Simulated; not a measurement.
# ZrTeSe monolayer, Janus: phonon inputs changed, part 2 of 2

Aim: a phonon run on ZrTeSe monolayer, Janus at the usual settings, then tests of other inputs against it.

DFT PBEsol, scalar-relativistic, plane waves, PAW; PAW set soft_1.

So far, highest frequency on the path or at a solved wavevector (cm⁻¹): step 3 (phonons on a q mesh) 248.

**6. Test: a typed displacement of 0.01 Å**

The change under test: a typed displacement of 0.01 Å. A short step drowns in force noise and a long one picks up anharmonic terms. Against the base run the input also has finite displacements, to which this key belongs, in place of linear response, in a 2×2×1 supercell.

File input.yaml:

```yaml
crystal:
  lattice:
    - [3.8077078611, 0.0, 0.0]
    - [-1.9038539306, 3.2975717379, 0.0]
    - [0.0, 0.0, 30.0]
  atoms:
    - { symbol: Zr, position: [0.0, 0.0, 0.3366972572] }
    - { symbol: Se, position: [0.3333333333, 0.6666666667, 0.3863553994] }
    - { symbol: Te, position: [0.6666666667, 0.3333333333, 0.27361401] }
  periodic: [true, true, false]
kpoints:
  mp_grid: { grid: [12, 12, 1] }
hamiltonian:
  xc: pbesol
  pseudopotentials: { kind: paw, paw: { folder: soft_1 }, xc_functional: pbe }
scf:
  occupations: { method: methfessel_paxton, width: 0.2 }
output:
  eigenvalues: true
phonons:
  method: fd
  supercell: [2, 2, 1]
  temperatures: { t_max: 1000, t_step: 50 }
  qpath:
    path:
      - [0.0, 0.0, 0.0]
      - [0.5, 0.0, 0.0]
      - [0.33333333, 0.33333333, 0.0]
      - [0.0, 0.0, 0.0]
    npoints: 10
  amplitude: 0.01
```

Launch:

```bash
dft run input.yaml --threads 4 --pin off --max-ram 16384MiB --backend cpu --events-out ev --progress --plain --runs-dir out
```

Numbers of over 12 decimals in the logs are rounded to 6 here.

Output:

```text
[...]
Crystal: 12 atoms, lattice volume = 1506.743 Å³
Basis set: ecut = 420 eV, 29447 PW (Γ), exchange–correlation on 108×108×432 points (8 copies of the dense FFT grid, shifted against one another)
Bands: 108, of which v1, the nominal top of the filled ones, is band 88 counted from 1 (87 counted from 0)
Symmetry: 24 space group operations
k-points: 7 of 36 (time reversal used)
[...]
SCF iter   1: F=—  HF=-65830.905359 eV  |F-HF|=—  |Δ(HF+E_count)|=         —  Δρ=8.85e-8  dr2=1.23e-10  ethr=5.68e-12  ⟨swp⟩=3.3  Hψ=1908  notcnv=0
[...]
SCF iter   2: F=-65830.905359 eV  HF=-65830.905359 eV  |F-HF|=3.20e-10  |Δ(HF+E_count)|=   5.40e-9  S|Δr|=    0.00e0  Δρ=4.42e-8  dr2=2.27e-10  ethr=1.00e-12  ⟨swp⟩=6.3  Hψ=2819  notcnv=0
SCF 1 converged in 2 iterations: F = -65830.905359 eV  dr2 = 2.27e-10
[...]
Symmetry: 2 space group operations
k-points: 13 of 36 (time reversal used)
iter 1 solved again at ethr=1.33e-7 eV; its pass at ethr=3.10e-3 eV (dr2=2.34e-4 eV) is discarded
[...]
SCF iter   8: F=-65830.904967 eV  HF=-65830.904967 eV  |F-HF|=2.72e-9  |Δ(HF+E_count)|=   1.63e-8  S|Δr|=    0.00e0  Δρ=4.65e-8  dr2=3.35e-11  ethr=1.00e-12  ⟨swp⟩=5.7  Hψ=6622  notcnv=0
SCF 2 converged in 8 iterations: F = -65830.904967 eV  dr2 = 3.35e-11
[...]
SCF iter   6: F=-65830.904964 eV  HF=-65830.904964 eV  |F-HF|=1.80e-9  |Δ(HF+E_count)|=   1.37e-9  S|Δr|=    0.00e0  Δρ=3.35e-8  dr2=4.14e-11  ethr=1.00e-12  ⟨swp⟩=5.7  Hψ=6446  notcnv=0
SCF 3 converged in 6 iterations: F = -65830.904964 eV  dr2 = 4.14e-11
[...]
SCF iter   8: F=-65830.905039 eV  HF=-65830.905039 eV  |F-HF|=2.34e-9  |Δ(HF+E_count)|=   7.67e-9  S|Δr|=    0.00e0  Δρ=5.11e-8  dr2=3.51e-11  ethr=1.00e-12  ⟨swp⟩=7.1  Hψ=6150  notcnv=0
SCF 4 converged in 8 iterations: F = -65830.905039 eV  dr2 = 3.51e-11
[...]
SCF iter   5: F=-65830.905036 eV  HF=-65830.905036 eV  |F-HF|=6.11e-10  |Δ(HF+E_count)|=   2.12e-9  S|Δr|=    0.00e0  Δρ=2.60e-8  dr2=1.80e-11  ethr=1.00e-12  ⟨swp⟩=7.8  Hψ=6216  notcnv=0
SCF 5 converged in 5 iterations: F = -65830.905036 eV  dr2 = 1.80e-11
[...]
SCF iter   8: F=-65830.905077 eV  HF=-65830.905077 eV  |F-HF|=1.66e-9  |Δ(HF+E_count)|=   1.10e-8  S|Δr|=    0.00e0  Δρ=3.54e-8  dr2=1.04e-11  ethr=1.00e-12  ⟨swp⟩=7.0  Hψ=5880  notcnv=0
SCF 6 converged in 8 iterations: F = -65830.905077 eV  dr2 = 1.04e-11
[...]
SCF iter   5: F=-65830.905086 eV  HF=-65830.905086 eV  |F-HF|=2.62e-10  |Δ(HF+E_count)|=  8.00e-10  S|Δr|=    0.00e0  Δρ=2.84e-8  dr2=6.03e-11  ethr=1.00e-12  ⟨swp⟩=8.5  Hψ=6495  notcnv=0
SCF 7 converged in 5 iterations: F = -65830.905086 eV  dr2 = 6.03e-11
SCF converged after 2 iterations
[...]
Free energy (F): -65830.905359 eV
[...]
Internal energy: -65830.894339 eV  (E = F + TS)
E sigma→0 (E₀):  -65830.902604 eV
Entropy (-TS):   -0.011020 eV (-0.918 meV/atom)
Fermi energy:    -4.943609 eV
[...]
--- Forces (eV/Å), atoms counted from 1 ---
  atom   1  Zr    -0.00000000     0.00000000     0.00065382
  atom   2  Se    -0.00000000     0.00000000    -0.00037658
  atom   3  Te     0.00000000    -0.00000000    -0.00027677
  atom   4  Zr    -0.00000000     0.00000000     0.00065382
  atom   5  Se    -0.00000000     0.00000000    -0.00037658
  atom   6  Te     0.00000000    -0.00000000    -0.00027677
  atom   7  Zr    -0.00000000     0.00000000     0.00065382
  atom   8  Se    -0.00000000     0.00000000    -0.00037658
  atom   9  Te     0.00000000    -0.00000000    -0.00027677
  atom  10  Zr    -0.00000000     0.00000000     0.00065382
  atom  11  Se    -0.00000000     0.00000000    -0.00037658
  atom  12  Te     0.00000000    -0.00000000    -0.00027677
  max |Σ_I F_I| component: 1.87e-6 eV/Å
--- Band table (eV; the first three rows and the last of 7) ---
  k-point 0: bands = [... 84 lower, -5.8598, -5.8598, -4.9736, -4.9736, -4.9736, -4.5434, -4.5434, -4.2083, ... 16 higher]
  k-point 1: bands = [... 84 lower, -6.3430, -5.8579, -5.3256, -4.9631, -4.9320, -4.6090, -4.6090, -4.1118, ... 16 higher]
  k-point 2: bands = [... 84 lower, -6.5279, -6.0972, -5.8289, -5.4122, -4.8068, -4.2819, -4.1183, -4.1183, ... 16 higher]
  k-point 6: bands = [... 84 lower, -6.5796, -6.1100, -6.1100, -6.1100, -4.0961, -4.0961, -4.0961, -3.4899, ... 16 higher]
  ° read free of the cell's end (the report's vacuum.weakly_bound_levels)
--- Phonons: 6 displaced members + reference (amplitude 0.01 Å, Σ member SCF iterations 40) ---
  symmetry images taken by strict's conditions (phonons.symmetry_images: auto; settled by no image being taken that strict refuses)
  ASR residual: 6.621e-4 → 0.000e0 eV/Å²; symmetrization residual: 2.044e-4 eV/Å²
  largest component of a force at the reference: 6.5e-4 eV/Å
  ASR residual per site (eV/Å²): 6.62e-4 3.38e-4 4.10e-4
  Γ frequencies (cm⁻¹): 0.00 0.00 0.00 97.58 97.58 152.31 152.31 155.76 247.61
[...]
zero-point energy: 0.071162 eV/cell   skipped modes (ω ≤ 0): 3   left out of the sums: 8.33e-4 of the cell's modes: C_V's classical limit lies that fraction below 3 k_B per atom; for a crystal, a wire or a layer, F and S can be off by more, and a phonons.interpolated_qmesh denser along its periods is the remedy for the sampling
```

The job ended after 5.9 min (4 threads of Arm Neoverse V1, shared host; peak memory 4.4 GiB; 23 min of CPU time).

Numbers from this step:

| Property | Result |
| --- | --- |
| atoms in the supercell | 12 |
| sum-rule residual before enforcement | 6.62e-4 eV/Å² |
| lowest frequency on the path | 0 cm⁻¹ |
| mean frequency | 127.6 cm⁻¹ |
| lowest optical zone-centre mode | 97.58 cm⁻¹ |
| zero-point energy per atom | 23.72 meV |
| heat capacity at 300 K | 24.04 J/(mol atoms K) |
| vibrational entropy at 300 K | 40.30 J/(mol atoms K) |

Patterns of degenerate modes are one choice out of their space. Modes at Γ, with each element's share of the kinetic energy:

```
mode  frequency (cm⁻¹)  symmetry  Zr %  Se %  Te %
   1               0.0  acoustic    31    27    43
   2               0.0  acoustic    31    27    43
   3               0.0  acoustic    31    27    43
   4              97.6         E    31    13    56
   5              97.6         E    31    13    56
   6             152.3         E    39    60     1
   7             152.3         E    39    60     1
   8             155.8        A1     3    48    48
   9             247.6        A1    66    25     9
```

With finite displacements and a typed displacement of 0.01 Å in place of linear response, the modes at Γ move by less than 0.1 cm⁻¹.

**7. Results**

```json
{"highest optical mode at the zone centre (no LO-TO term), base": "248 cm⁻¹", "lowest optical zone-centre mode, base": "97.5 cm⁻¹", "highest optical mode at the zone centre (no LO-TO term), listed wavevectors": "248 cm⁻¹", "lowest optical zone-centre mode, listed wavevectors": "97.5 cm⁻¹", "highest optical mode at the zone centre (no LO-TO term), a typed displacement of 0.01 Å": "248 cm⁻¹", "lowest optical zone-centre mode, a typed displacement of 0.01 Å": "97.6 cm⁻¹"}
```

In words: With Anderson mixing at beta 1.5 the run was refused at the start: mixing far too strong. Solved one by one, the lowest modes are 63.3 cm⁻¹ at q = (0.5, 0, 0), 63.3 cm⁻¹ at q = (0.5, 0.5, 0) and 31.6 cm⁻¹ at q = (0.25, 0, 0). With finite displacements and a typed displacement of 0.01 Å in place of linear response, the modes at Γ move by less than 0.1 cm⁻¹. With no gap, or one that is small against the smearing, the frequencies hang on the k mesh and the smearing, most of all near Kohn anomalies. In a sheet or slab the interpolated bending branch near Γ is rough, since the rotational sum rule isn't imposed. A semilocal functional can close a gap that the real compound would have, so the metallic treatment may be an artefact of the level. Spin-orbit coupling is left out, which can matter for the heavy elements here. The PAW files were made for PBE and serve the other functionals too. The starting cell was built on a prototype and not taken from a measurement. These are harmonic frequencies at zero temperature: anharmonic shifts, linewidths and thermal expansion are left out.

[Logs are printed without paths, hosts, clocks, repeated set-up lines and the standing remarks that a program may print on its own settings, such as how far it seeks lower states.]

[Hosts, paths, dates, database ids (printed as entryN), source tags and the programs' standing remarks are cut or masked in the printed files.]
